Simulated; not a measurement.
# 1T-BiTeI bilayer (AA) in a perpendicular field, part 3 of 3

Wanted: the out-of-plane response of the 1T-BiTeI bilayer (AA). A positive field points along +c.

Plane-wave DFT, PBE-D3(BJ), built-in PAW (the session's first sound run).

So far. Step 7 (Atoms held, field -0.3 V/Å): The dipole is -0.262 e·Å, -0.332 e·Å from its value without field, and the gap 1.063 eV. Step 8 (Response, atoms held): The induced dipole is that of a conductor 12.24 Å thick.

### 9. With spin-orbit coupling

This step: plane-wave DFT, PBE, fully relativistic PAW with spin-orbit coupling.

Heavy atoms split their bands by spin-orbit coupling, so this run uses fully relativistic files and two-component states.

Contents of input.yaml:

```yaml
crystal:
  lattice:
    - [4.3425180109, 0.0, 0.0]
    - [-2.1712590055, 3.7607309138, 0.0]
    - [0.0, 0.0, 28.6921153473]
  atoms:
    - { symbol: I, position: [0.6666666667, 0.3333333333, 0.313675025] }
    - { symbol: Bi, position: [0.0, 0.0, 0.3862640214] }
    - { symbol: Te, position: [0.3333333333, 0.6666666667, 0.4465564798] }
    - { symbol: I, position: [0.6666666667, 0.3333333333, 0.5535524342] }
    - { symbol: Bi, position: [0.0, 0.0, 0.6260945253] }
    - { symbol: Te, position: [0.3333333333, 0.6666666667, 0.686324975] }
kpoints:
  mp_grid: { grid: [12, 12, 1] }
  band_path:
    path: [[0, 0, 0], [0.5, 0, 0], [0.33333333, 0.33333333, 0], [0, 0, 0]]
    npoints: 16
hamiltonian:
  xc: pbe
  pseudopotentials: { kind: paw_fr }
magnetization:
  noncollinear: true
  spin_orbit: true
scf:
  occupations: { method: fermi_dirac, width: 0.02585 }
  convergence: { dr2_threshold: 1.0e-09 }
efield:
  axis: 3
  dipole_correction: true
  ramp_position: 0.97
  ramp_width: 0.06
  amplitude: 0
output:
  write_potential: true
  write_density: true
  volumetric_format: npy
```

The run is started by

```sh
> dft run input.yaml --threads 4 --pin off --max-ram 6144MiB --backend cpu --events-out ev --progress --plain --runs-dir out
```

Numbers of over 12 decimals in the logs are rounded to 6 here.

The program printed:

```text
[...]
non-collinear run that drives no moment, with spin-orbit: no starting moment large enough to seed its density (crystal.atoms[].spin), no starting occupations that ask for one, no magnetisation constraint and no magnetic field, so the semilocal B_xc is pinned to zero
Crystal: 6 atoms, lattice volume = 468.572 Å³
Basis set: ecut = 420 eV, 9233 PW (Γ)
Bands: 116, of which v1, the nominal top of the filled ones, is band 96 counted from 1 (95 counted from 0)
Symmetry: 6 space group operations + 6 with time reversal
[...]
k-points: 19 of 144 (time reversal used)
Projection manifold: j_resolved (fully-relativistic pseudo-atomic orbitals)
[...]
SCF iter   1: F=—  HF=-53876.163866 eV  |F-HF|=—  |Δ(HF+E_count)|=         —  Δρ=1.10e-2  dr2=1.43e0  dr2_m=0.00e0 (ungated)  ethr=1.54e-3  |M|=0.00e0 ∫|m|=0.00e0 μB  |m|>n=0.0e0 m-floor=0.0e0 τ_xc=0.0e0  β_m=0.30  p=-0.000 e·Å  D=-4.87e-7 V/Å  ΔV_dip=0.00 eV  dr2_dipole=6.69e-2  V_vac-E_F(+/−)=5.19/5.19 eV  ⟨swp⟩=6.8  Hψ=13702  notcnv=0  defer=27
[...]
spin=Noncollinear: Resta preconditioning applied to the charge; magnetization (m_x, m_y, m_z) channels mix plain (no charge-response kernel on spin).
SCF iter   2: F=—  HF=-53875.909085 eV  |F-HF|=—  |Δ(HF+E_count)|=   2.55e-1  Δρ=6.93e-3  dr2=3.54e-1  dr2_m=0.00e0 (ungated)  ethr=1.49e-3  |M|=0.00e0 ∫|m|=0.00e0 μB  |m|>n=0.0e0 m-floor=0.0e0 τ_xc=0.0e0  β_m=0.41  p=0.078 e·Å  D=3.00e-2 V/Å  ΔV_dip=-0.86 eV  dr2_dipole=6.91e-3  V_vac-E_F(+/−)=4.92/5.78 eV  ⟨swp⟩=3.6  Hψ=3454  notcnv=0  defer=223
[...]
SCF iter  14: F=-53875.873734 eV  HF=-53875.873734 eV  |F-HF|=3.49e-10  |Δ(HF+E_count)|=  6.62e-10  Δρ=1.60e-7  dr2=4.04e-10  dr2_m=0.00e0 (ungated)  ethr=1.04e-12  |M|=0.00e0 ∫|m|=0.00e0 μB  |m|>n=0.0e0 m-floor=0.0e0 τ_xc=0.0e0  p=0.082 e·Å  D=3.18e-2 V/Å  ΔV_dip=-0.91 eV  dr2_dipole=7.04e-11  V_vac-E_F(+/−)=4.67/5.58 eV  ⟨swp⟩=17.8  Hψ=12365  notcnv=0
SCF 1 converged in 14 iterations: F = -53875.873734 eV  dr2 = 4.04e-10
[...]
SCF converged after 14 iterations
Magnetization: |M| = 0.0000 μB,  M = (+0.0000, +0.0000, +0.0000) μB
Absolute magnetization: 0.0000 μB (∫|m|)
  site 0: m = (+0.0000, +0.0000, +0.0000) μB, |m| = 0.0000 μB  (R = 1.34 Å)
  site 1: m = (+0.0000, +0.0000, +0.0000) μB, |m| = 0.0000 μB  (R = 1.26 Å)
  site 2: m = (+0.0000, +0.0000, +0.0000) μB, |m| = 0.0000 μB  (R = 1.26 Å)
  site 3: m = (+0.0000, +0.0000, +0.0000) μB, |m| = 0.0000 μB  (R = 1.34 Å)
  site 4: m = (+0.0000, +0.0000, +0.0000) μB, |m| = 0.0000 μB  (R = 1.26 Å)
  site 5: m = (+0.0000, +0.0000, +0.0000) μB, |m| = 0.0000 μB  (R = 1.26 Å)
Free energy (F): -53875.873734 eV
[...]
Internal energy: -53875.873699 eV  (E = F + TS)
E sigma→0 (E₀):  -53875.873717 eV
Entropy (-TS):   -0.000035 eV (-0.006 meV/atom)
Fermi energy:    0.945310 eV
Dipole field:    D = 0.031797 V/Å  (p = 0.082337 e·Å, saw-weighted, corrected)
Work function:   Φ+ = 4.6715 eV   Φ− = 5.5839 eV
[...]
--- Band table (eV; the first three rows and the last of 19) ---
  k-point 0: bands = [... 92 lower, 0.5064, 0.5064, 0.5694, 0.5694, 1.0900, 1.0900, 1.4182, 1.4182, ... 16 higher]
  k-point 1: bands = [... 92 lower, 0.2946, 0.3150, 0.6671, 0.7791, 1.1264, 1.4151, 1.6057, 1.7888, ... 16 higher]
  k-point 2: bands = [... 92 lower, 0.1572, 0.1849, 0.6470, 0.6886, 1.5679, 1.5963, 2.1084, 2.1463, ... 16 higher]
  k-point 18: bands = [... 92 lower, -0.4625, -0.3626, 0.1308, 0.1407, 2.2161, 2.6364, 3.0964, 3.0976, ... 16 higher]
```

Elapsed: 6.8 min, on 4 threads of Arm Neoverse V1, shared host; peak memory 4.6 GiB.

Numbers from this step:

```yaml
dipole_along_the_normal: 0.08234 e·Å
gap_along_the_path: 0.1874 eV
smallest_direct_gap_along_the_path: 0.2414 eV
step_between_the_vacuum_levels: -0.9123 eV
ionisation_energy_upper_face: 4.810 eV
electron_affinity_upper_face: 4.623 eV
ionisation_energy_lower_face: 5.722 eV
gap_the_smaller_of_path_and_mesh: 0.1874 eV
```

The electronic bands at the labelled points (eV, zero at the Fermi level of the run, which the smearing sets inside the gap):

```csv
point,band 93,band 94,band 95,band 96,band 97,band 98,band 99,band 100
Γ,-0.44,-0.44,-0.38,-0.38,0.14,0.14,0.47,0.47
halfway,-0.88,-0.87,-0.50,-0.49,0.82,0.97,1.44,1.52
M,-1.16,-1.16,-0.77,-0.77,1.08,1.08,1.59,1.59
halfway,-1.16,-1.13,-0.81,-0.79,1.27,1.56,1.79,2.00
K,-1.41,-1.31,-0.81,-0.80,1.27,1.69,2.15,2.15
halfway,-0.92,-0.88,-0.48,-0.47,0.99,1.27,1.47,1.65
Γ,-0.44,-0.44,-0.38,-0.38,0.14,0.14,0.47,0.47
```

The gap is 0.19 eV, with the valence edge 4.81 eV and the conduction edge 4.62 eV under the upper vacuum level.

### 10. With spin-orbit coupling, field 0.2 V/Å

The same in a field along the normal.

input.yaml: that of step 9 with these lines changed.

```diff
@@ -14,5 +14,3 @@
   mp_grid: { grid: [12, 12, 1] }
-  band_path:
-    path: [[0, 0, 0], [0.5, 0, 0], [0.33333333, 0.33333333, 0], [0, 0, 0]]
-    npoints: 16
+  band_path: { path: [[0, 0, 0], [0.12, 0, 0]], npoints: 24 }
 hamiltonian:
@@ -31,3 +29,3 @@
   ramp_width: 0.06
-  amplitude: 0
+  amplitude: 0.2
 output:
```

The program printed:

```text
[...]
Crystal: 6 atoms, lattice volume = 468.572 Å³
Basis set: ecut = 420 eV, 9233 PW (Γ)
Bands: 116, of which v1, the nominal top of the filled ones, is band 96 counted from 1 (95 counted from 0)
Symmetry: 6 space group operations + 6 with time reversal
[...]
k-points: 19 of 144 (time reversal used)
[...]
k-point 0: bands = [... 92 lower, 0.4585, 0.4585, 0.5676, 0.5676, 1.1345, 1.1345, 1.3748, 1.3748, ... 16 higher]
  k-point 1: bands = [... 92 lower, 0.2835, 0.3402, 0.6428, 0.7522, 1.1915, 1.4738, 1.5651, 1.7442, ... 16 higher]
  k-point 2: bands = [... 92 lower, 0.2067, 0.2165, 0.6088, 0.6508, 1.6286, 1.6496, 2.0779, 2.1127, ... 16 higher]
  k-point 18: bands = [... 92 lower, -0.4870, -0.3880, 0.0935, 0.1020, 2.2643, 2.6868, 3.0742, 3.1451, ... 16 higher]
[key lines of the parts left out:]
SCF converged after 13 iterations
Magnetization: |M| = 0.0000 μB,  M = (+0.0000, +0.0000, +0.0000) μB
Free energy (F): -53875.912666 eV
Fermi energy:    0.956080 eV
Dipole field:    D = 0.118492 V/Å  (p = 0.306834 e·Å, saw-weighted, corrected)
```

The job ended after 5.1 min (4 threads; peak memory 4.7 GiB).

This step gave:

| Property | Result |
| --- | --- |
| dipole along the normal | 0.3068 e·Å |
| gap along the path | 0.2810 eV |
| smallest direct gap along the path | 0.3053 eV |
| gap, the smaller of path and mesh | 0.2810 eV |

The dipole is 0.307 e·Å, and the gap 0.281 eV.

### 11. Spin splitting near the zone centre

This step: plane-wave DFT, PBE, fully relativistic PAW with spin-orbit coupling; spin splitting near the zone centre.

Levels that meet at the zone centre are followed outwards; a split that grows in proportion to k gives the Rashba parameter as ΔE/2k.

This step gave:

```yaml
largest_split_over_2k_that_stays_linear_in_k: 2.300 eV Å
```

Groups of levels that meet at the zone centre and whose split, tested at two k, grows in proportion to k or stays under 1 meV; groups that fail this test are left out. Spin splitting, by row:

```csv
level at the first point (eV from the Fermi level),states,split at k = 0.033 1/A (eV),split over 2k (eV Å)
-2.086,2,0.1034,1.547
-1.824,2,0.0523,0.7826
-1.617,2,0.1377,2.06
-0.3885,2,0.082,1.227
0.1785,2,0.1537,2.3
0.4188,2,0.072,1.077
1.655,2,0.0552,0.826
1.979,2,0.01,0.1496
2.484,2,0,0
```

### 12. A changed input: efield.ramp_width = 0.04

This step: plane-wave DFT, PBE-D3(BJ), built-in PAW.

A run with a changed input: it repeats the earlier run at 0.1 V/Å with efield.ramp_width from 0.06 to 0.04.

input.yaml, the sections that differ from step 10:

```yaml
kpoints:
  mp_grid: { grid: [12, 12, 1] }
  band_path:
    path: [[0, 0, 0], [0.5, 0, 0], [0.33333333, 0.33333333, 0], [0, 0, 0]]
    npoints: 16
hamiltonian:
  xc: pbe
  dispersion: d3bj
scf:
  occupations: { method: fermi_dirac, width: 0.02585 }
  convergence: { dr2_threshold: 1.0e-10 }
efield:
  axis: 3
  dipole_correction: true
  ramp_position: 0.97
  ramp_width: 0.04
  amplitude: 0.1
# crystal, output: as in step 10
# magnetization: removed
```

The program printed:

```text
[...]
Crystal: 6 atoms, lattice volume = 468.572 Å³
Basis set: ecut = 420 eV, 9233 PW (Γ)
Bands: 58, of which v1, the nominal top of the filled ones, is band 48 counted from 1 (47 counted from 0)
Symmetry: 6 space group operations
[...]
k-points: 19 of 144 (time reversal used)
[...]
SCF iter  15: F=-53782.975835 eV  HF=-53782.975835 eV  |F-HF|=8.73e-11  |Δ(HF+E_count)|=  5.09e-11  Δρ=4.14e-8  dr2=8.22e-11  ethr=1.00e-12  p=0.181 e·Å  D=6.99e-2 V/Å  ΔV_dip=-2.01 eV  dr2_dipole=4.99e-13  V_vac-E_F(+/−)=5.10/4.45 eV  ⟨swp⟩=13.2  Hψ=3842  notcnv=0
SCF 1 converged in 15 iterations: F = -53782.975835 eV  dr2 = 8.22e-11
[...]
SCF converged after 15 iterations
Free energy (F): -53782.975835 eV
[...]
Internal energy: -53782.975835 eV  (E = F + TS)
E sigma→0 (E₀):  -53782.975835 eV
Fermi energy:    1.281007 eV
Dipole field:    D = 0.069930 V/Å  (p = 0.181084 e·Å, saw-weighted, corrected)
Work function:   not extracted (applied field tilts the vacuum); planar V_es + V_field profile in the machine report
[...]
--- Band table (eV; the first three rows and the last of 19) ---
  k-point 0: bands = [... 44 lower, -0.2074, 0.1414, 0.1414, 0.4406, 1.8936, 2.2291, 2.4644, 2.4644, ... 6 higher]
  k-point 1: bands = [... 44 lower, -0.2137, 0.1385, 0.1395, 0.5997, 2.0854, 2.4272, 2.5742, 2.5987, ... 6 higher]
  k-point 2: bands = [... 44 lower, -0.2945, 0.0976, 0.1370, 0.5339, 2.2094, 2.6901, 2.8252, 3.0434, ... 6 higher]
  k-point 18: bands = [... 44 lower, -0.5657, -0.5485, -0.4148, 0.0380, 2.8293, 3.3510, 3.6659, 3.7499, ... 6 higher]
```

The job ended after 46 s (4 threads; peak memory 1.3 GiB).

This step gave:

| Item | Value |
| --- | --- |
| gap on the k-mesh | 1.287 eV |
| dipole along the normal | 0.1811 e·Å |
| gap along the path | 1.274 eV |
| smallest direct gap along the path | 1.433 eV |
| gap, the smaller of path and mesh | 1.274 eV |

Electronic bands along the path, in eV, zero at the Fermi level of the run, which the smearing sets inside the gap:

```csv
point,band 45,band 46,band 47,band 48,band 49,band 50,band 51,band 52
Γ,-1.49,-1.14,-1.14,-0.84,0.61,0.95,1.18,1.18
halfway,-1.66,-1.49,-1.27,-1.01,1.06,1.64,1.79,2.08
M,-1.91,-1.91,-1.46,-1.38,1.17,1.73,1.90,2.01
halfway,-1.98,-1.83,-1.52,-1.22,1.69,1.79,2.04,2.39
K,-1.85,-1.83,-1.70,-1.24,1.55,2.07,2.38,2.47
halfway,-1.83,-1.44,-1.25,-0.87,1.37,1.63,1.98,2.04
Γ,-1.49,-1.14,-1.14,-0.84,0.61,0.95,1.18,1.18
```

```csv
quantity,this run,earlier run,difference
dipole along the normal (e·Å),0.1811,0.1811,-9.6e-7
gap along the path (eV),1.274,1.274,0
smallest direct gap along the path (eV),1.433,1.433,0
gap on the k-mesh (eV),1.287,1.287,-4.4e-7
```

Nothing in the table moves by 0.01 in its unit (for the dipole 0.5 % and 5e-5 e·Å).

### 13. A changed input: basis.ecutrho_ratio = 12 and scf.algorithm = "direct_min"

Another changed input: it repeats the earlier run at 0.1 V/Å with basis.ecutrho_ratio to 12 and scf.algorithm to direct_min.

input.yaml: that of step 12 with these lines changed.

```diff
@@ -23,2 +23,3 @@
   convergence: { dr2_threshold: 1.0e-10 }
+  algorithm: direct_min
 efield:
@@ -27,3 +28,3 @@
   ramp_position: 0.97
-  ramp_width: 0.04
+  ramp_width: 0.06
   amplitude: 0.1
@@ -33 +34,3 @@
   volumetric_format: npy
+basis:
+  ecutrho_ratio: 12
```

The program printed:

```text
[...]
Crystal: 6 atoms, lattice volume = 468.572 Å³
Basis set: ecut = 420 eV, 9233 PW (Γ)
Bands: 58, of which v1, the nominal top of the filled ones, is band 48 counted from 1 (47 counted from 0)
Symmetry: 6 space group operations
[...]
k-points: 19 of 144 (time reversal used)
[...]
SCF iter  13: F=-53782.975756 eV  HF=-53782.975756 eV  |F-HF|=2.18e-11  |Δ(HF+E_count)|=  7.28e-12  Δρ=9.49e-9  dr2=2.15e-12  ethr=1.03e-12 (applied; sched 1.00e-12)  p=0.181 e·Å  D=6.99e-2 V/Å  ΔV_dip=-2.01 eV  dr2_dipole=1.09e-14  V_vac-E_F(+/−)=5.11/4.48 eV  ⟨swp⟩=2.0  Hψ=2014  notcnv=0
SCF 1 converged in 13 iterations: F = -53782.975756 eV  dr2 = 2.15e-12
[...]
SCF converged after 13 iterations
Stability not checked: this state was not tested for a lower state beside it, because a direct minimisation reached the state, and no test of it is asked (direct_minimisation; see scf.lower_state_search)
Free energy (F): -53782.975756 eV
[...]
Internal energy: -53782.975756 eV  (E = F + TS)
E sigma→0 (E₀):  -53782.975756 eV
Fermi energy:    1.272348 eV
Dipole field:    D = 0.069933 V/Å  (p = 0.181092 e·Å, saw-weighted, corrected)
Work function:   not extracted (applied field tilts the vacuum); planar V_es + V_field profile in the machine report
[...]
--- Band table (eV; the first three rows and the last of 19) ---
  k-point 0: bands = [... 44 lower, -0.2160, 0.1328, 0.1328, 0.4320, 1.8849, 2.2204, 2.4558, 2.4558, ... 6 higher]
  k-point 1: bands = [... 44 lower, -0.2224, 0.1298, 0.1308, 0.5910, 2.0767, 2.4185, 2.5655, 2.5901, ... 6 higher]
  k-point 2: bands = [... 44 lower, -0.3032, 0.0889, 0.1283, 0.5252, 2.2007, 2.6815, 2.8165, 3.0348, ... 6 higher]
  k-point 18: bands = [... 44 lower, -0.5743, -0.5572, -0.4235, 0.0293, 2.8206, 3.3423, 3.6572, 3.7413, ... 6 higher]
```

Run time: 2.4 min. Hardware: 4 threads; peak memory 2.1 GiB.

Electronic bands along the path, in eV, zero at the Fermi level of the run, which the smearing sets inside the gap:

(Unchanged from step 12.)

```csv
quantity,this run,earlier run,difference
dipole along the normal (e·Å),0.1811,0.1811,7.2e-6
gap along the path (eV),1.274,1.274,-1.1e-5
smallest direct gap along the path (eV),1.433,1.433,-6.0e-6
gap on the k-mesh (eV),1.287,1.287,-1.1e-5
```

Nothing in the table moves by 0.01 in its unit (for the dipole 0.5 % and 5e-5 e·Å). The run took 13 SCF cycles against 15.

On this path the gap is indirect, 1.27 eV, with the valence top between K and Γ and the conduction bottom at Γ. The least direct gap is 1.43 eV.

### 14. Summary of results

```
gap without field                                       : 1.23 eV
ionisation energy, upper face                           : 5.08 eV
electron affinity, upper face                           : 3.85 eV
step between the vacuum levels                          : -0.783 eV
equivalent conductor thickness, atoms held              : 12.2 Å
largest split over 2k that stays linear in k at 0.2 V/Å : 2.30 eV Å
```

The induced dipole equals that of a perfect conductor 12.24 Å thick, while the outer atoms lie 10.69 Å apart; an out-of-plane ε follows only once a thickness t is chosen, by 1 − 1/ε = 12.24 Å / t. The two faces differ: the vacuum level above lies 0.78 eV lower than the one below. The gap goes from 1.23 eV to 1.37 eV at 0.5 V/Å. With the field reversed the gap is 1.06 eV at -0.3 V/Å. Semilocal functionals give gaps that are too small, and excitons are not included. The field series itself is without spin-orbit coupling.

[Logs are printed without paths, hosts, clocks, repeated set-up lines and the standing remarks that a program may print on its own settings, such as how far it seeks lower states.]

[Hosts, paths, dates, database ids (printed as entryN), source tags and the programs' standing remarks are cut or masked in the printed files.]

[Maps of the electrostatic potential energy from the program leave out the sawtooth potential of an applied field or a dipole correction, so their vacuum need not be flat; planar profiles and work functions include it.]
